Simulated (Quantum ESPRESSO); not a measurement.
# Band extrema and thermoelectric coefficients of NaTlCl2 (invented, CuAu-ordered zincblende type), part 5 of 8

How do electrons and holes move in NaTlCl2 (invented, CuAu-ordered zincblende type)? Find the band edges, their curvature and the transport coefficients against doping.

Quantum ESPRESSO 7.5; DFT LDA, scalar-relativistic, plane waves, GBRV ultrasoft pseudopotentials.

So far, gap on the ground-state mesh (eV): step 2 (a first look on a coarse mesh) 2.35; step 3 (relaxing the structure) 2.91. The relaxed cell has a = 4.550, c = 6.444 Å (conventional setting).

## Step 6: Bands along a path

Eigenvalues along a path through the zone show the dispersion between the points of the mesh.

A path through the symmetry points, for the eye.

The input, bands.in:

```
&control
  verbosity = 'high'
   calculation = 'bands'
   prefix = 'x'
   outdir = './tmp'
   pseudo_dir = './pseudo'
/
&system
  nbnd = 28
   ibrav = 0
   nat = 4
   ntyp = 3
   ecutwfc = 45.0
   ecutrho = 270.0
   occupations = 'fixed'
/
&electrons
  diago_full_acc = .true.
  diago_thr_init = 1.0d-9
   conv_thr = 1.0d-12
   mixing_beta = 0.7
   electron_maxstep = 100
/
ATOMIC_SPECIES
 Na     22.9898  Na.upf
 Tl    204.3800  Tl.upf
 Cl     35.4500  Cl.upf
CELL_PARAMETERS angstrom
     4.550387703    0.000000000    0.000000000
     0.000000000    4.550387703    0.000000000
     0.000000000    0.000000000    6.443850544
ATOMIC_POSITIONS crystal
 Na     0.000000000   0.000000000   0.000000000
 Tl     0.500000000   0.500000000   0.500000000
 Cl     0.000000000   0.500000000   0.205896582
 Cl     0.500000000   0.000000000   0.794103418
K_POINTS crystal
 75
   0.000000000  0.000000000  0.000000000 1
   0.000000000  0.062500000  0.000000000 1
   0.000000000  0.125000000  0.000000000 1
   0.000000000  0.187500000  0.000000000 1
   0.000000000  0.250000000  0.000000000 1
   0.000000000  0.312500000  0.000000000 1
   0.000000000  0.375000000  0.000000000 1
   0.000000000  0.437500000  0.000000000 1
      [... 67 more points cut here ...]
```

The run is started by

```sh
> OMP_NUM_THREADS=1 mpirun -n 4 pw.x -nk 4 -in bands.in > bands.out
```

The log of the run:

```text
[banner, memory and clock lines left out]
Program PWSCF v.7.5

     Atomic positions and unit cell read from directory:
     ./tmp/x.save/

     Message from routine setup:
     using ibrav=0 with symmetry is DISCOURAGED, use correct ibrav instead

     G-vector sticks info

     bravais-lattice index     =            0
     lattice parameter (alat)  =       8.5990  a.u.
     unit-cell volume          =     900.4070 (a.u.)^3
     number of atoms/cell      =            4
     number of atomic types    =            3
     number of electrons       =        36.00
     number of Kohn-Sham states=           28
     kinetic-energy cutoff     =      45.0000  Ry
     charge density cutoff     =     270.0000  Ry
     Exchange-correlation=  SLA  PZ   NOGX NOGC
                           (   1   1   0   0   0   0   0)

     celldm(1)=   8.598987  celldm(2)=   0.000000  celldm(3)=   0.000000
     celldm(4)=   0.000000  celldm(5)=   0.000000  celldm(6)=   0.000000

     crystal axes: (cart. coord. in units of alat)
               a(1) = (   1.000000   0.000000   0.000000 )
               a(2) = (   0.000000   1.000000   0.000000 )
               a(3) = (   0.000000   0.000000   1.416110 )

     reciprocal axes: (cart. coord. in units 2 pi/alat)
               b(1) = (  1.000000  0.000000  0.000000 )
               b(2) = (  0.000000  1.000000  0.000000 )
               b(3) = (  0.000000  0.000000  0.706160 )

     PseudoPot. # 1 for Na read from file:
     ./pseudo/Na.upf
     Pseudo is Ultrasoft, Zval =  9.0
     Using radial grid of  819 points,  5 beta functions with:
                l(1) =   0
                l(2) =   0
                l(3) =   1
                l(4) =   1
                l(5) =   2
     Q(r) pseudized with  8 coefficients,  rinner =    1.250   1.250   1.250
                                                       1.250   1.250

     PseudoPot. # 2 for Tl read from file:
     ./pseudo/Tl.upf
     Pseudo is Ultrasoft + core correction, Zval = 13.0
     Using radial grid of  899 points,  6 beta functions with:
                l(1) =   0
                l(2) =   0
                l(3) =   1
                l(4) =   1
                l(5) =   2
                l(6) =   2
     Q(r) pseudized with  6 coefficients,  rinner =    1.100   1.100   1.100
                                                       1.100   1.100

     PseudoPot. # 3 for Cl read from file:
     ./pseudo/Cl.upf
     Pseudo is Ultrasoft + core correction, Zval =  7.0
     Using radial grid of  909 points,  6 beta functions with:
                l(1) =   0
                l(2) =   0
                l(3) =   1
                l(4) =   1
                l(5) =   2
                l(6) =   2
     Q(r) pseudized with  8 coefficients,  rinner =    1.300   1.300   1.300
                                                       1.300   1.300

     atomic species   valence    mass     pseudopotential
     Na                9.00    22.98980     Na( 1.00)
     Tl               13.00   204.38000     Tl( 1.00)
     Cl                7.00    35.45000     Cl( 1.00)

      8 Sym. Ops. (no inversion) found

   Cartesian axes

     site n.     atom                  positions (alat units)
         1        Na     tau(   1) = (   0.0000000   0.0000000   0.0000000  )
         2        Tl     tau(   2) = (   0.5000000   0.5000000   0.7080551  )
         3        Cl     tau(   3) = (   0.0000000   0.5000000   0.2915723  )
         4        Cl     tau(   4) = (   0.5000000   0.0000000   1.1245380  )

   Crystallographic axes

     site n.     atom                  positions (cryst. coord.)
         1        Na     tau(   1) = (  0.0000000  0.0000000  0.0000000  )
         2        Tl     tau(   2) = (  0.5000000  0.5000000  0.5000000  )
         3        Cl     tau(   3) = (  0.0000000  0.5000000  0.2058966  )
         4        Cl     tau(   4) = (  0.5000000  0.0000000  0.7941034  )

     number of k points=    75
                       cart. coord. in units 2pi/alat
        k(    1) = (   0.0000000   0.0000000   0.0000000), wk =   0.0266667
        k(    2) = (   0.0000000   0.0625000   0.0000000), wk =   0.0266667
        k(    3) = (   0.0000000   0.1250000   0.0000000), wk =   0.0266667
        k(    4) = (   0.0000000   0.1875000   0.0000000), wk =   0.0266667
        k(    5) = (   0.0000000   0.2500000   0.0000000), wk =   0.0266667
        k(    6) = (   0.0000000   0.3125000   0.0000000), wk =   0.0266667
        [...]

                       cryst. coord.
        k(    1) = (   0.0000000   0.0000000   0.0000000), wk =   0.0266667
        k(    2) = (   0.0000000   0.0625000   0.0000000), wk =   0.0266667
        k(    3) = (   0.0000000   0.1250000   0.0000000), wk =   0.0266667
        k(    4) = (   0.0000000   0.1875000   0.0000000), wk =   0.0266667
        k(    5) = (   0.0000000   0.2500000   0.0000000), wk =   0.0266667
        k(    6) = (   0.0000000   0.3125000   0.0000000), wk =   0.0266667
        [...]

     Dense  grid:    67475 G-vectors     FFT dimensions: (  45,  45,  64)

     Smooth grid:    36629 G-vectors     FFT dimensions: (  40,  40,  54)

     Dynamical RAM for                 wfc:       1.96 MB

     Dynamical RAM for     wfc (w. buffer):       1.96 MB

     Dynamical RAM for           str. fact:       3.09 MB

     Dynamical RAM for           local pot:       0.00 MB

     Dynamical RAM for          nlocal pot:       4.69 MB

     Dynamical RAM for                qrad:       3.96 MB

     Dynamical RAM for          rho,v,vnew:       6.06 MB

     Dynamical RAM for           G-vectors:       4.14 MB

     Dynamical RAM for          h,s,v(r/c):       0.14 MB

     Dynamical RAM for          <psi|beta>:       0.03 MB

     Dynamical RAM for                 psi:       3.92 MB

     Dynamical RAM for                hpsi:       3.92 MB

     Dynamical RAM for                spsi:       3.92 MB

     Dynamical RAM for      wfcinit/wfcrot:       3.94 MB

     Dynamical RAM for           addusdens:      49.16 MB

     The potential is recalculated from file :
     ./tmp/x.save/charge-density

     negative rho (up, down):  7.511E-02 0.000E+00
     Starting wfcs are   22 randomized atomic wfcs +    6 random wfcs

     Band Structure Calculation
     Davidson diagonalization with overlap

     Computing kpt #:     1  of    19 on this pool

     Computing kpt #:     2  of    19 on this pool

     Computing kpt #:     3  of    19 on this pool

     Computing kpt #:     4  of    19 on this pool

     Computing kpt #:     5  of    19 on this pool

     Computing kpt #:     6  of    19 on this pool

     Computing kpt #:     7  of    19 on this pool

     Computing kpt #:     8  of    19 on this pool

     Computing kpt #:     9  of    19 on this pool

     Computing kpt #:    10  of    19 on this pool

     Computing kpt #:    11  of    19 on this pool

     Computing kpt #:    12  of    19 on this pool

     Computing kpt #:    13  of    19 on this pool

     Computing kpt #:    14  of    19 on this pool

     Computing kpt #:    15  of    19 on this pool

     Computing kpt #:    16  of    19 on this pool

     Computing kpt #:    17  of    19 on this pool

     Computing kpt #:    18  of    19 on this pool

     Computing kpt #:    19  of    19 on this pool

     ethr =  1.00E-09,  avg # of iterations = 66.7

     End of band structure calculation

          k = 0.0000 0.0000 0.0000 (  4551 PWs)   bands (ev):

   -48.0748 -20.6058 -20.5839 -20.5839 -12.2193 -12.0316  -8.0865  -8.0794
    -8.0794  -8.0537  -8.0392  -3.1582  -0.6428  -0.6428  -0.2936  -0.1107
    -0.1107   0.3151   5.1721   6.3240   7.0097   7.0097   8.7902   8.8612
    11.7468  11.7468  11.9404  12.1661

          k = 0.0000 0.0625 0.0000 (  4557 PWs)   bands (ev):

   -48.0747 -20.6057 -20.5842 -20.5839 -12.2161 -12.0319  -8.0914  -8.0793
    -8.0718  -8.0544  -8.0382  -3.1559  -0.6726  -0.6358  -0.2971  -0.2066
    -0.1137   0.4168   5.2030   6.2013   7.0193   7.1329   8.7938   8.8820
    11.4481  11.6738  11.9842  12.0804

          k = 0.0000 0.1250 0.0000 (  4581 PWs)   bands (ev):

   -48.0747 -20.6056 -20.5851 -20.5839 -12.2065 -12.0330  -8.0960  -8.0790
    -8.0597  -8.0562  -8.0353  -3.1502  -0.7497  -0.6154  -0.3812  -0.3091
    -0.1225   0.6041   5.2790   5.9767   7.0468   7.3672   8.7946   8.9627
    11.0177  11.4927  11.6350  12.1701

          k = 0.0000 0.1875 0.0000 (  4576 PWs)   bands (ev):

   -48.0747 -20.6053 -20.5864 -20.5838 -12.1915 -12.0353  -8.0980  -8.0785
    -8.0588  -8.0465  -8.0307  -3.1442  -0.8465  -0.5827  -0.5477  -0.3463
    -0.1378   0.7938   5.3248   5.8245   7.0878   7.5775   8.8368   9.0833
    10.6127  11.2390  11.3255  11.9167

     [... levels at further points cut ...]
          k = 0.5000 0.5000 0.3531 (  4536 PWs)   bands (ev):

   -48.0746 -20.6024 -20.5920 -20.5920 -12.0477 -12.0477  -8.0906  -8.0590
    -8.0151  -7.9973  -7.9973  -3.1603  -1.1803  -1.0396  -0.7276  -0.7276
    -0.5747   1.5640   5.4621   5.4621   7.9813   8.0774   8.3759   8.3759
     9.5318   9.8438  11.8696  13.7131

     XML data file, pseudopotentials, collected wavefunctions
```

Run time: 33 s. Hardware: 4 MPI ranks of Intel Xeon Platinum 8375C at 2.90GHz (Ice Lake), shared host; peak memory 0.12 GiB; 2.2 min of CPU time.

Electronic bands along the path, in eV, zero at the Fermi or highest occupied level of the dense run; v1 is the highest filled band, c1 the lowest empty one:

| point | v4 | v3 | v2 | v1 | c1 | c2 | c3 | c4 |
| --- | --- | --- | --- | --- | --- | --- | --- | --- |
| Γ | -1.86 | -1.68 | -1.68 | -1.25 | 3.61 | 4.76 | 5.45 | 5.45 |
| halfway | -2.10 | -1.97 | -1.72 | -0.60 | 3.67 | 4.30 | 5.57 | 6.13 |
| X | -2.31 | -1.91 | -1.86 | -0.28 | 3.33 | 4.69 | 5.69 | 6.51 |
| halfway | -2.26 | -2.10 | -2.02 | -0.30 | 3.27 | 3.99 | 5.52 | 6.89 |
| M | -2.20 | -2.20 | -2.04 | -0.44 | 3.17 | 3.17 | 6.31 | 6.47 |
| halfway | -2.31 | -1.98 | -1.91 | -0.39 | 3.66 | 4.04 | 5.27 | 7.04 |
| Γ | -1.86 | -1.68 | -1.68 | -1.25 | 3.61 | 4.76 | 5.45 | 5.45 |
| halfway | -2.13 | -1.75 | -1.75 | -0.82 | 3.25 | 5.13 | 5.46 | 5.46 |
| Z | -1.99 | -1.90 | -1.90 | -0.47 | 2.91 | 5.47 | 5.47 | 5.65 |
| halfway | -1.96 | -1.95 | -1.88 | -0.57 | 3.68 | 4.13 | 5.43 | 6.57 |
| R | -1.91 | -1.88 | -1.85 | -0.83 | 3.43 | 4.84 | 5.39 | 6.21 |
| halfway | -2.19 | -2.01 | -1.93 | -0.30 | 3.70 | 4.36 | 5.63 | 6.28 |
| A | -2.29 | -2.29 | -2.14 | 0.00 | 3.90 | 3.90 | 6.42 | 6.51 |
| halfway | -2.23 | -1.97 | -1.80 | -0.38 | 4.22 | 4.28 | 4.54 | 7.01 |
| Z | -1.99 | -1.90 | -1.90 | -0.47 | 2.91 | 5.47 | 5.47 | 5.65 |
| jump to X | -2.31 | -1.91 | -1.86 | -0.28 | 3.33 | 4.69 | 5.69 | 6.51 |
| halfway | -2.03 | -1.91 | -1.86 | -0.52 | 3.38 | 4.76 | 5.53 | 6.33 |
| R | -1.91 | -1.88 | -1.85 | -0.83 | 3.43 | 4.84 | 5.39 | 6.21 |
| jump to M | -2.20 | -2.20 | -2.04 | -0.44 | 3.17 | 3.17 | 6.31 | 6.47 |
| halfway | -2.25 | -2.25 | -2.09 | -0.20 | 3.49 | 3.49 | 6.36 | 6.49 |
| A | -2.29 | -2.29 | -2.14 | 0.00 | 3.90 | 3.90 | 6.42 | 6.51 |

On this path the gap is indirect, 2.91 eV, with the valence top at A and the conduction bottom at Z. The least direct gap is 3.38 eV.

[end of part 5 of 8]

[Launcher and loader lines and one remark on files are left out of these logs.]

[Logs are printed without paths, hosts, clocks, repeated set-up lines and the standing remarks that a program may print on its own settings, such as how far it seeks lower states.]

[Hosts, paths, dates, database ids (printed as entryN), source tags and the programs' standing remarks are cut or masked in the printed files.]
